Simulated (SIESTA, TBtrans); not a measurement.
# Transport through 19 atomic layers of Ge(001) between CoSi2(001) leads (relaxed at zero bias, lead layers held), part 2 of 3

A study of how the conductance of 19 atomic layers of Ge(001) between CoSi2(001) leads (relaxed at zero bias, lead layers held) changes with the level of theory. The current runs along the third cell vector; the first and last atoms are layers of the leads.

SIESTA 5.4.2 and TBtrans 5.4.2; PBE, numerical atomic orbitals (DZP), PseudoDojo norm-conserving files converted to PSML; other levels are named step by step (the session's first sound run).

So far. Step 2 (Relaxing the channel): The path lists 10 of the run's 13 geometries, picked evenly, with step numbers rebuilt afterwards that can be off by one. From the first geometry to the last the energy changes by -1.43 eV. Step 3 (Bulk run of the lead): SIESTA lists orbital radii in bohr. The longest on the lead's atoms, 6.84 bohr, is 3.62 Å, so two such orbitals overlap up to 7.24 Å; the nearest atoms of layers two apart are 12.30 Å apart.

### Step 4. The junction at zero bias, case PBE, DZP, periodic

This step: PBE, numerical atomic orbitals (DZP), PseudoDojo norm-conserving files converted to PSML; periodic run of the junction (SIESTA 5.4.2).

System of this step: 19 atomic layers of Ge(001) between CoSi2(001) leads as built, then relaxed. The cell holds 57 atoms: 12 Co, 26 Si and 19 Ge. Cell: a = 3.818 Å, b = 3.818 Å, c = 62.678 Å, α = 90.0°, β = 90.0°, γ = 90.0°. Regions: left electrode layer, 12 atoms (4 Co and 8 Si); scattering region, 33 atoms (4 Co, 10 Si and 19 Ge); right electrode layer, 12 atoms (4 Co and 8 Si). The structure's axis is c.

The junction runs as a periodic cell, and its Hamiltonian is saved for the transmission.

File DEV.fdf:

```
SystemLabel DEV
NumberOfAtoms 57
NumberOfSpecies 3
%block ChemicalSpeciesLabel
  1 27 Co
  2 14 Si
  3 32 Ge
%endblock ChemicalSpeciesLabel
LatticeConstant 1.0 Ang
%block LatticeVectors
  3.818377 0.000000 0.000000
  0.000000 3.818377 0.000000
  0.000000 0.000000 62.678000
%endblock LatticeVectors
AtomicCoordinatesFormat Ang
%block AtomicCoordinatesAndAtomicSpecies
  0.000000 0.000000 0.675000 1
  1.909188 0.000000 2.025000 2
  0.000000 1.909188 2.025000 2
  1.909188 1.909188 3.375000 1
  1.909188 0.000000 4.725000 2
  0.000000 1.909188 4.725000 2
  0.000000 0.000000 6.075000 1
  1.909188 0.000000 7.425000 2
  0.000000 1.909188 7.425000 2
  1.909188 1.909188 8.775000 1
  1.909188 0.000000 10.125000 2
  0.000000 1.909188 10.125000 2
  -0.000000 -0.000000 11.436540 1
  1.909188 -0.000000 12.700830 2
  -0.000000 1.909188 12.709252 2
  1.909188 1.909189 14.088318 1
  1.909189 0.000000 15.253174 2
  -0.000000 1.909188 15.399201 2
  -0.000000 -0.000000 17.036247 3
  1.909188 -0.000000 18.702496 3
  1.909188 1.909188 20.211309 3
  -0.000000 1.909179 21.698652 3
  -0.000006 -0.000010 23.173445 3
  1.909183 -0.000001 24.649274 3
  1.909188 1.909188 26.130661 3
  -0.000000 1.909188 27.627466 3
  -0.000000 -0.000000 29.140563 3
  1.909188 -0.000000 30.662655 3
  1.909188 1.909188 32.184409 3
  -0.000000 1.909188 33.699064 3
  -0.000000 -0.000000 35.196234 3
  1.909188 -0.000000 36.678843 3
  1.909188 1.909188 38.155873 3
  -0.000000 1.909188 39.630685 3
  -0.000000 -0.000000 41.118122 3
  1.909188 -0.000000 42.627293 3
  1.909188 1.909188 44.300278 3
  1.909189 -0.000000 46.093372 2
  -0.000000 1.909188 45.941119 2
  -0.000000 -0.000000 47.257830 1
  1.909188 -0.000000 48.663282 2
  -0.000000 1.909188 48.653981 2
  1.909188 1.909188 49.936741 1
  1.909188 -0.000000 51.275816 2
  -0.000000 1.909188 51.261363 2
  0.000000 0.000000 52.553000 1
  1.909188 0.000000 53.903000 2
  0.000000 1.909188 53.903000 2
  1.909188 1.909188 55.253000 1
  1.909188 0.000000 56.603000 2
  0.000000 1.909188 56.603000 2
  0.000000 0.000000 57.953000 1
  1.909188 0.000000 59.303000 2
  0.000000 1.909188 59.303000 2
  1.909188 1.909188 60.653000 1
  1.909188 0.000000 62.003000 2
  0.000000 1.909188 62.003000 2
%endblock AtomicCoordinatesAndAtomicSpecies
XC.Functional GGA
XC.Authors PBE
PAO.BasisSize DZP
PAO.EnergyShift 0.01 Ry
PAO.SplitNorm 0.15
Mesh.Cutoff 300 Ry
ElectronicTemperature 300 K
Spin non-polarized
MaxSCFIterations 200
SCF.MustConverge true
SCF.DM.Tolerance 0.0001
SCF.H.Tolerance 0.001 eV
SCF.Mixer.Method Pulay
SCF.Mixer.Weight 0.05
SCF.Mixer.History 10
WriteMullikenPop 1
%block kgrid.MonkhorstPack
  6 0 0 0.0
  0 6 0 0.0
  0 0 2 0.0
%endblock kgrid.MonkhorstPack
%block TS.Elecs
  Left
  Right
%endblock TS.Elecs
%block TS.Elec.Left
  HS ELEC.TSHS
  DM-init bulk
  chemical-potential Left
  semi-inf-direction -A3
  electrode-position 1
  bulk true
  Eta 0.0001 eV
  Out-of-core false
  tbt.Out-of-core false
%endblock TS.Elec.Left
%block TS.Elec.Right
  HS ELEC.TSHS
  DM-init bulk
  chemical-potential Right
  semi-inf-direction +A3
  electrode-position end -1
  bulk true
  Eta 0.0001 eV
  Out-of-core false
  tbt.Out-of-core false
%endblock TS.Elec.Right
%block TS.ChemPots
  Left
  Right
%endblock TS.ChemPots
%block TS.ChemPot.Left
  mu V/2
  contour.eq
    begin
      C-Left
      T-Left
    end
%endblock TS.ChemPot.Left
%block TS.Contour.C-Left
  part circle
  from -120.0 eV + V/2 to -10 kT + V/2
  points 40
  method g-legendre
%endblock TS.Contour.C-Left
%block TS.Contour.T-Left
  part tail
  from prev to inf
  points 10
  method g-fermi
%endblock TS.Contour.T-Left
%block TS.ChemPot.Right
  mu -V/2
  contour.eq
    begin
      C-Right
      T-Right
    end
%endblock TS.ChemPot.Right
%block TS.Contour.C-Right
  part circle
  from -120.0 eV - V/2 to -10 kT - V/2
  points 40
  method g-legendre
%endblock TS.Contour.C-Right
%block TS.Contour.T-Right
  part tail
  from prev to inf
  points 10
  method g-fermi
%endblock TS.Contour.T-Right
TS.Elecs.Neglect.Principal true
TS.Contours.Eq.Pole 2.5 eV
%block TS.Contours.nEq
  neq
%endblock TS.Contours.nEq
%block TS.Contour.nEq.neq
  part line
  from -|V|/2 - 5 kT to |V|/2 + 5 kT
  delta 0.02 eV
  method mid-rule
%endblock TS.Contour.nEq.neq
SaveElectrostaticPotential true
DM.UseSaveDM true
SolutionMethod diagon
TS.HS.Save true
```

Launch:

```console
OMP_NUM_THREADS=1 mpirun -n 4 siesta DEV.fdf > periodic.scf0.out
```

The program printed:

```text
[set-up: chosen lines alone; mixer, timer, moment and ruler lines and repeats of a warning are left out throughout]
                           *  WELCOME TO SIESTA  *
reinit: Reading from file DEV.fdf
reinit: System Label: DEV
Semicore shell(s) with  8 electrons included in the valence for Co
Semicore shell(s) with 10 electrons included in the valence for Ge
# WARNING: This information might be incomplete!
siesta: System type = bulk
initatomlists: Number of atoms, orbitals, and projectors:     57   908  1026
redata: Spin configuration                          = none
redata: Mesh Cutoff                                 =   300.0000 Ry
redata: Max. number of SCF Iter                     =      200
Total number of electrons:   574.000000
siesta: k-grid: Number of k-points = 46
Attempting to read DM from file... Failed...
InitMesh: MESH = 40 x 40 x 720 = 1152000
InitMesh: Mesh cutoff (required, used) =   300.000   303.294 Ry
[...]
iscf     Eharris(eV)        E_KS(eV)     FreeEng(eV)     dDmax    Ef(eV) dHmax(eV)
   scf:    1   -98335.249918   -98913.122066   -98913.171423  1.627079 -3.479857 37.580631
   scf:    2   -97178.030068   -98420.535760   -98420.607278  0.399320 -3.436780273.044225
   scf:    3   -98720.648518   -99028.158860   -99028.196340  0.354557 -3.800584 57.859449
   scf:    4   -98894.535820   -99001.464684   -99001.503778  0.055317 -3.840540 80.657710
   scf:    5   -99124.570335   -99097.115682   -99097.149502  0.072587 -3.965252 36.658687
   scf:    6   -99122.548415   -99116.014164   -99116.055265  0.038638 -4.027150 13.496721
   scf:    7   -99118.025764   -99118.475940   -99118.515813  0.024687 -4.056592  7.436065
   scf:    8   -99119.406993   -99119.270452   -99119.309863  0.017592 -4.064114  2.479738
   scf:    9   -99119.517401   -99119.436157   -99119.475332  0.010010 -4.071209  1.844000
   scf:   10   -99119.686115   -99119.626035   -99119.665231  0.019933 -4.085400  3.424228
   scf:   11   -99119.947139   -99119.869717   -99119.908109  0.016827 -4.085032  2.294623
   scf:   12   -99120.310293   -99120.129911   -99120.167844  0.033963 -4.093617  1.532577
   scf:   13   -99120.476732   -99120.337103   -99120.374912  0.032810 -4.106583  0.564854
   scf:   14   -99120.383563   -99120.361944   -99120.399695  0.008410 -4.108091  0.386853
   scf:   15   -99120.388812   -99120.376755   -99120.414569  0.007770 -4.108814  0.285343
   scf:   16   -99120.386258   -99120.382027   -99120.419949  0.004157 -4.109256  0.157881
   scf:   17   -99120.385586   -99120.384024   -99120.421945  0.002332 -4.109744  0.141647
   scf:   18   -99120.384520   -99120.384513   -99120.422502  0.001454 -4.108743  0.103044
   scf:   19   -99120.386211   -99120.385543   -99120.423537  0.001328 -4.108573  0.054216
   scf:   20   -99120.385984   -99120.385786   -99120.423769  0.000858 -4.108594  0.041077
   scf:   21   -99120.386523   -99120.386210   -99120.424207  0.001364 -4.107585  0.029703
   scf:   22   -99120.386515   -99120.386395   -99120.424400  0.000617 -4.106408  0.046208
   scf:   23   -99120.386484   -99120.386447   -99120.424462  0.000514 -4.106021  0.038100
   scf:   24   -99120.386597   -99120.386528   -99120.424538  0.000470 -4.105229  0.035721
   scf:   25   -99120.386549   -99120.386543   -99120.424550  0.000161 -4.105080  0.032495
   scf:   26   -99120.386599   -99120.386580   -99120.424580  0.000476 -4.104363  0.016937
   scf:   27   -99120.386643   -99120.386615   -99120.424603  0.000389 -4.104020  0.014509
   scf:   28   -99120.386627   -99120.386623   -99120.424606  0.000260 -4.103540  0.012839
   scf:   29   -99120.386636   -99120.386631   -99120.424613  0.000344 -4.103498  0.007731
   scf:   30   -99120.386635   -99120.386633   -99120.424614  0.000090 -4.103252  0.006530
   scf:   31   -99120.386639   -99120.386636   -99120.424616  0.000080 -4.103164  0.003098
   scf:   32   -99120.386645   -99120.386641   -99120.424617  0.000075 -4.102938  0.001818
   scf:   33   -99120.386646   -99120.386644   -99120.424619  0.000084 -4.102914  0.001693
   scf:   34   -99120.386645   -99120.386644   -99120.424619  0.000028 -4.102863  0.001493
   scf:   35   -99120.386644   -99120.386644   -99120.424619  0.000073 -4.102770  0.000903
SCF Convergence by DM+H criterion
max |DM_out - DM_in|         :     0.0000730828
max |H_out - H_in|      (eV) :     0.0009029902
SCF cycle converged after 35 iterations
[...]
siesta: E_KS(eV) =           -99120.3866
[...]
Max    0.548122    constrained
[...]
siesta: Final energy (eV):
siesta:  Band Struct. =  -14864.576705
siesta:       Kinetic =   58045.576006
siesta:       Hartree =   34523.010052
siesta:         Edftu =       0.000000
siesta:       Eso     =       0.000000
siesta:    Ext. field =       0.000000
siesta:         Exch. =  -20423.194342
siesta:         Corr. =   -1167.313044
siesta:     Bulk bias =       0.000000
siesta:   Exch.-corr. =  -21590.507386
siesta:  Ion-electron = -126339.499863
siesta:       Ion-ion =  -43758.965453
siesta:       Ekinion =       0.000000
siesta: D3 dispersion =       0.000000
siesta:         Total =  -99120.386644
siesta:         Fermi =      -4.102770
[...]
WARNING: BASIS_ENTHALPY and BASIS_HARRIS_ENTHALPY files are deprecated. They will be removed in future releases.
[...]
Job completed
Job completed
```

Elapsed: 30 min, on 4 MPI ranks of Arm Neoverse V1, shared host; peak memory 1.8 GiB.

Numbers from this step:

```
free energy  : -99120.4246 eV
Fermi energy : -4.103 eV
orbitals     : 908
lead step    : -0.03114 eV
```

This run is periodic; the leads' self-energies come in only at the next step. Counted from each run's Fermi level, the end layer's on-site energies lie 0.031 eV from those of the bulk electrode, a small step on average. The largest force on an atom between the electrode layers is 0.41 eV/Å.

### Step 5. Transmission at zero bias, case PBE, DZP, periodic

This step: PBE, numerical atomic orbitals (DZP), PseudoDojo norm-conserving files converted to PSML; Hamiltonian of the periodic cell between leads' self-energies (TBtrans 5.4.2).

T(E) comes from the Green function of the saved Hamiltonian with both leads attached, energy by energy.

File TBT.fdf:

```
TS.Voltage 0 eV
TBT.HS DEV.TSHS
%block TBT.k
  8 0 0 0.0
  0 8 0 0.0
  0 0 1 0.0
%endblock TBT.k
%block TBT.Contour.line
  from -1.02 eV to 1.02 eV
  delta 0.04 eV
  method mid-rule
%endblock TBT.Contour.line
TBT.T.Bulk true
TBT.DOS.Gf true
TBT.T.Eig 3
TBT.Elecs.Eta 0.0001 eV
%include DEV.fdf
```

Launch:

```console
OMP_NUM_THREADS=1 mpirun -n 4 tbtrans TBT.fdf > periodic.tbt0.out
```

The program printed:

```text
[set-up: chosen lines alone; mixer, timer, moment and ruler lines and repeats of a warning are left out throughout]
                           *  WELCOME TO TBtrans  *
reinit: Reading from file TBT.fdf
reinit: System Label: DEV
tbt: Number of transport k-points = 34
tbt: Electronic temperature (reference)             =  300.0000 K
tbt: No applied bias
tbt:           >> Electrodes <<
tbt: >> Left
tbt:   Chemical shift                               =    0.000000 eV
tbt:   Electronic temperature                       =  300.000000 K
tbt:   Electrode self-energy imaginary Eta          =  0.1000E-03 eV
tbt: >> Right
tbt:   Chemical shift                               =    0.000000 eV
tbt:   Electronic temperature                       =  300.000000 K
tbt:   Electrode self-energy imaginary Eta          =  0.1000E-03 eV
ts:              >> TBtrans contour <<
 Left principal cell is perfect!
 Right principal cell is perfect!
Region (33): [A]-device
  [ 13 -- 45 ]
  [ 1 -- 12 ]
  [ 13 -- 19 ]
  [ 46 -- 57 ]
  [ 38 -- 45 ]
Region (7): [TRI] device region
tbt: [memory] sum of electrode and sparse: 32.782 MB
tbt: Estimated file size of DEV.TBT.nc: 6.056 MB
[...]
Currents (ensure entire Fermi function window):
Left -> Right, V [V] / I [A]:  0.00000     V /  0.00000     A
Left -> Right, V [V] / P [W]:  0.00000     V /  0.00000     W
```

Wall time 3.9 min (4 MPI ranks); peak memory 0.32 GiB.

This step gave:

* transmission at the Fermi level: 0.08281
* open channels of the lead: 1.296
* conductance: 0.07503 G₀
* conductance per area: 3.99e13 S/m²

One spin. Table of transmission by energy, zero at the Fermi level:

```
energy (eV)  transmission
     -1.000         0.168
     -0.960         0.187
     -0.920         0.201
     -0.880         0.176
     -0.840         0.155
     -0.800         0.140
     -0.720         0.163
     -0.680         0.165
     -0.640         0.159
     -0.560         0.164
     -0.520         0.148
     -0.440         0.104
     -0.400        0.0886
     -0.360        0.0793
     -0.280        0.0763
     -0.240        0.0881
     -0.200         0.118
     -0.120        0.0782
     -0.080        0.0846
     -0.040        0.0913
      0.000        0.0828
      0.040        0.0608
      0.080        0.0397
      0.120        0.0257
      0.200        0.0134
      0.240        0.0109
      0.280        0.0105
      0.360        0.0134
      0.400        0.0151
      0.440        0.0175
      0.520        0.0222
      0.560        0.0232
      0.640        0.0279
      0.680        0.0338
      0.720        0.0429
      0.800        0.0629
      0.840        0.0786
      0.880        0.0945
      0.960        0.0848
      1.000        0.0466
```

At the mean Fermi level; k in fractions of b1, b2. Transmission by k:

| k1 | k2 | weight | t |
| --- | --- | --- | --- |
| -0.375 | 0 | 0.03125 | 0.0116 |
| -0.25 | 0 | 0.03125 | 0.007748 |
| -0.125 | 0 | 0.03125 | 0.7796 |
| 0 | 0 | 0.01562 | 1.965 |
| 0.5 | 0 | 0.01562 | 3.83e-9 |
| -0.375 | 0.125 | 0.03125 | 4.20e-4 |
| -0.25 | 0.125 | 0.03125 | 0.001015 |
| -0.125 | 0.125 | 0.03125 | 0.001406 |
| 0 | 0.125 | 0.03125 | 0.8412 |
| 0.125 | 0.125 | 0.03125 | 0.001406 |
| 0.25 | 0.125 | 0.03125 | 0.001015 |
| 0.375 | 0.125 | 0.03125 | 4.20e-4 |
| 0.5 | 0.125 | 0.03125 | 1.32e-12 |
| -0.375 | 0.25 | 0.03125 | 1.01e-15 |
| -0.25 | 0.25 | 0.03125 | 7.17e-4 |
| -0.125 | 0.25 | 0.03125 | 9.21e-4 |
| 0 | 0.25 | 0.03125 | 0.00888 |
| 0.125 | 0.25 | 0.03125 | 9.21e-4 |
| 0.25 | 0.25 | 0.03125 | 7.17e-4 |
| 0.375 | 0.25 | 0.03125 | 1.01e-15 |
| 0.5 | 0.25 | 0.03125 | 1.93e-17 |
| -0.375 | 0.375 | 0.03125 | 9.21e-17 |
| -0.25 | 0.375 | 0.03125 | 1.07e-15 |
| -0.125 | 0.375 | 0.03125 | 2.06e-4 |
| 0 | 0.375 | 0.03125 | 0.008873 |
| 0.125 | 0.375 | 0.03125 | 2.06e-4 |
| 0.25 | 0.375 | 0.03125 | 1.07e-15 |
| 0.375 | 0.375 | 0.03125 | 9.21e-17 |
| 0.5 | 0.375 | 0.03125 | 1.55e-17 |
| -0.375 | 0.5 | 0.03125 | 2.28e-17 |
| -0.25 | 0.5 | 0.03125 | 1.46e-17 |
| -0.125 | 0.5 | 0.03125 | 5.45e-13 |
| 0 | 0.5 | 0.01562 | 4.09e-9 |
| 0.5 | 0.5 | 0.01562 | 4.83e-18 |

Mulliken DOS an atom, one spin over height of the atomic layer and energy from the Fermi level.

Ten even steps from '0' (0.01 states/eV) to '9' (2.47 states/eV), each cell a mean:
```
0000000000000000000000000000
0000000000000000000000000000
0000000000000000000000000000
0000000000000000000000000000
0000000000000000000000000000
0000000000000000000000000000
0000000000000000000000000000
0000000000000000000000000000
0000000000000000000000000000
0000000000000000000000000000
0000000000000000000000000000
0000000000000000000000000000
0000000000000000000000000010
1000000000000000000000000010
1000000000000000000000000010
1000000000000000000000000010
1000000000000000000000000010
2000000000000000000000001020
2010000000000000000000001030
3010000000000000000000001020
1010000000000000000000001010
9352110011110011000011002030
```
Columns: height of the atomic layer (Å) from 11.4 to 51.3 (not evenly spaced); rows upwards: energy from the Fermi level (eV) from -1 to 1.

One spin. The open channels of the lead by energy, zero at the Fermi level:

```csv
energy (eV),open channels of the lead
-1.000,1.95
-0.960,1.81
-0.880,1.64
-0.840,1.64
-0.800,1.89
-0.720,2.51
-0.680,2.01
-0.640,1.92
-0.560,2.42
-0.520,2.29
-0.440,2.17
-0.400,2.17
-0.360,1.92
-0.280,1.80
-0.240,1.86
-0.200,1.86
-0.120,1.60
-0.080,1.36
-0.040,1.30
0.000,1.30
0.040,1.30
0.080,1.17
0.120,1.17
0.200,1.30
0.240,1.23
0.280,1.30
0.360,1.30
0.400,1.30
0.440,1.05
0.520,0.921
0.560,0.796
0.640,0.812
0.680,0.812
0.720,0.812
0.800,0.750
0.840,0.750
0.880,0.750
0.960,0.687
1.000,0.687
```

One spin; device region. Table of density of states, device by energy, zero at the Fermi level; read off at these points:

| energy (eV) | density of states, device (states/eV) |
| --- | --- |
| -1.000 | 8.05 |
| -0.960 | 23.5 |
| -0.920 | 3.94 |
| -0.800 | 5.32 |
| -0.720 | 6.39 |
| -0.600 | 4.56 |
| -0.520 | 3.58 |
| -0.440 | 3.06 |
| -0.320 | 2.70 |
| -0.240 | 3.03 |
| -0.160 | 2.81 |
| -0.040 | 2.30 |
| 0.000 | 2.26 |
| 0.040 | 2.20 |
| 0.160 | 2.87 |
| 0.240 | 2.08 |
| 0.320 | 1.89 |
| 0.440 | 1.49 |
| 0.520 | 1.52 |
| 0.600 | 1.56 |
| 0.720 | 1.22 |
| 0.800 | 1.20 |
| 0.920 | 1.21 |
| 1.000 | 0.989 |

Eigenchannel transmission against energy, zero at the Fermi level:

```csv
energy (eV),channel 1,channel 2,channel 3
-1.000,0.107,0.0480,0.0125
-0.960,0.148,0.0293,0.00956
-0.880,0.145,0.0247,0.00681
-0.840,0.129,0.0201,0.00581
-0.800,0.117,0.0177,0.00501
-0.720,0.143,0.0162,0.00382
-0.680,0.132,0.0292,0.00336
-0.640,0.128,0.0283,0.00299
-0.560,0.144,0.0171,0.00243
-0.520,0.130,0.0156,0.00223
-0.440,0.0888,0.0130,0.00193
-0.400,0.0747,0.0120,0.00183
-0.360,0.0663,0.0112,0.00175
-0.280,0.0645,0.0101,0.00167
-0.240,0.0765,0.00994,0.00166
-0.200,0.106,0.0101,0.00168
-0.120,0.0648,0.0116,0.00176
-0.080,0.0698,0.0130,0.00184
-0.040,0.0750,0.0144,0.00195
0.000,0.0658,0.0149,0.00210
0.040,0.0458,0.0128,0.00228
0.080,0.0280,0.00913,0.00251
0.120,0.0169,0.00598,0.00280
0.200,0.00797,0.00296,0.00247
0.240,0.00716,0.00204,0.00170
0.280,0.00766,0.00163,0.00124
0.360,0.0114,0.00131,6.6e-4
0.400,0.0135,0.00115,5.2e-4
0.440,0.0161,9.7e-4,4.2e-4
0.520,0.0209,9.2e-4,3.0e-4
0.560,0.0220,9.8e-4,2.6e-4
0.640,0.0262,0.00148,2.1e-4
0.680,0.0315,0.00211,1.8e-4
0.720,0.0394,0.00335,1.2e-4
0.800,0.0495,0.0133,5.1e-5
0.840,0.0461,0.0324,4.6e-5
0.880,0.0656,0.0289,4.3e-5
0.960,0.0752,0.00965,3.5e-5
1.000,0.0410,0.00565,3.3e-5
```

The conductance is 0.0750 G0. The largest eigenchannels at the Fermi level pass 0.066, 0.015 and 0.0021 (means over the transverse mesh). By hand: With G0 = 2e²/h = 77.48 µS, G = 0.0750 × 77.48 µS = 5.81 µS, a resistance of 172 kΩ a cell. Per area that is a resistance of 0.0251 Ω µm², or 23.6 fΩ m² once the contact resistance of the lead's 1.296 channels (thermal mean) is taken off.

### Step 6. The junction at zero bias, case basis SZP

This step: PBE, numerical atomic orbitals (SZP), PseudoDojo norm-conserving files converted to PSML; periodic run of the junction (SIESTA 5.4.2).

Changed here: basis SZP. A smaller basis is cheaper as a rule and a larger one more complete; the conductance shows what that is worth. The electrode was run again at this level first.

Edit DEV.fdf of step 4 so:

```diff
@@ -76,3 +76,3 @@
 XC.Authors PBE
-PAO.BasisSize DZP
+PAO.BasisSize SZP
 PAO.EnergyShift 0.01 Ry
@@ -107,3 +107,3 @@
   Eta 0.0001 eV
-  Out-of-core false
+  Out-of-core true
   tbt.Out-of-core false
@@ -118,3 +118,3 @@
   Eta 0.0001 eV
-  Out-of-core false
+  Out-of-core true
   tbt.Out-of-core false
```

Launch:

```console
OMP_NUM_THREADS=1 mpirun -n 4 siesta DEV.fdf > szp.scf0.out
```

The program printed:

```text
[...]
initatomlists: Number of atoms, orbitals, and projectors:     57   656  1026
siesta: k-grid: Number of k-points = 46
Attempting to read DM from file... Failed...
InitMesh: MESH = 40 x 40 x 720 = 1152000
[...]
iscf     Eharris(eV)        E_KS(eV)     FreeEng(eV)     dDmax    Ef(eV) dHmax(eV)
[...]
scf:   31   -99105.363358   -99105.363356   -99105.403901  0.000036 -4.094613  0.001587
   scf:   32   -99105.363356   -99105.363356   -99105.403901  0.000017 -4.094637  0.003576
   scf:   33   -99105.363360   -99105.363358   -99105.403901  0.000028 -4.094563  0.001600
   scf:   34   -99105.363359   -99105.363359   -99105.403901  0.000015 -4.094515  0.000970
[...]
SCF Convergence by DM+H criterion
max |DM_out - DM_in|         :     0.0000148901
max |H_out - H_in|      (eV) :     0.0009698699
SCF cycle converged after 34 iterations
siesta:         Total =  -99105.363359
siesta:         Fermi =      -4.094515
Job completed
```

Wall time 15 min (4 MPI ranks); peak memory 1.6 GiB.

This step gave:

| Property | Result |
| --- | --- |
| free energy | -99105.4039 eV |
| Fermi energy | -4.095 eV |
| orbitals | 656 |
| lead step | -0.03590 eV |

Counted from each run's Fermi level, the end layer's on-site energies lie 0.036 eV from those of the bulk electrode, a small step on average. The largest force on an atom between the electrode layers is 0.89 eV/Å.

(Continued in part 3 of 3.)

[Logs are printed without paths, hosts, clocks, repeated set-up lines and the standing remarks that a program may print on its own settings, such as how far it seeks lower states.]

[Hosts, paths, dates, database ids (printed as entryN), source tags and the programs' standing remarks are cut or masked in the printed files.]

[The hand estimate by Mott's formula is printed only where it lies within 25 % of the full integral.]
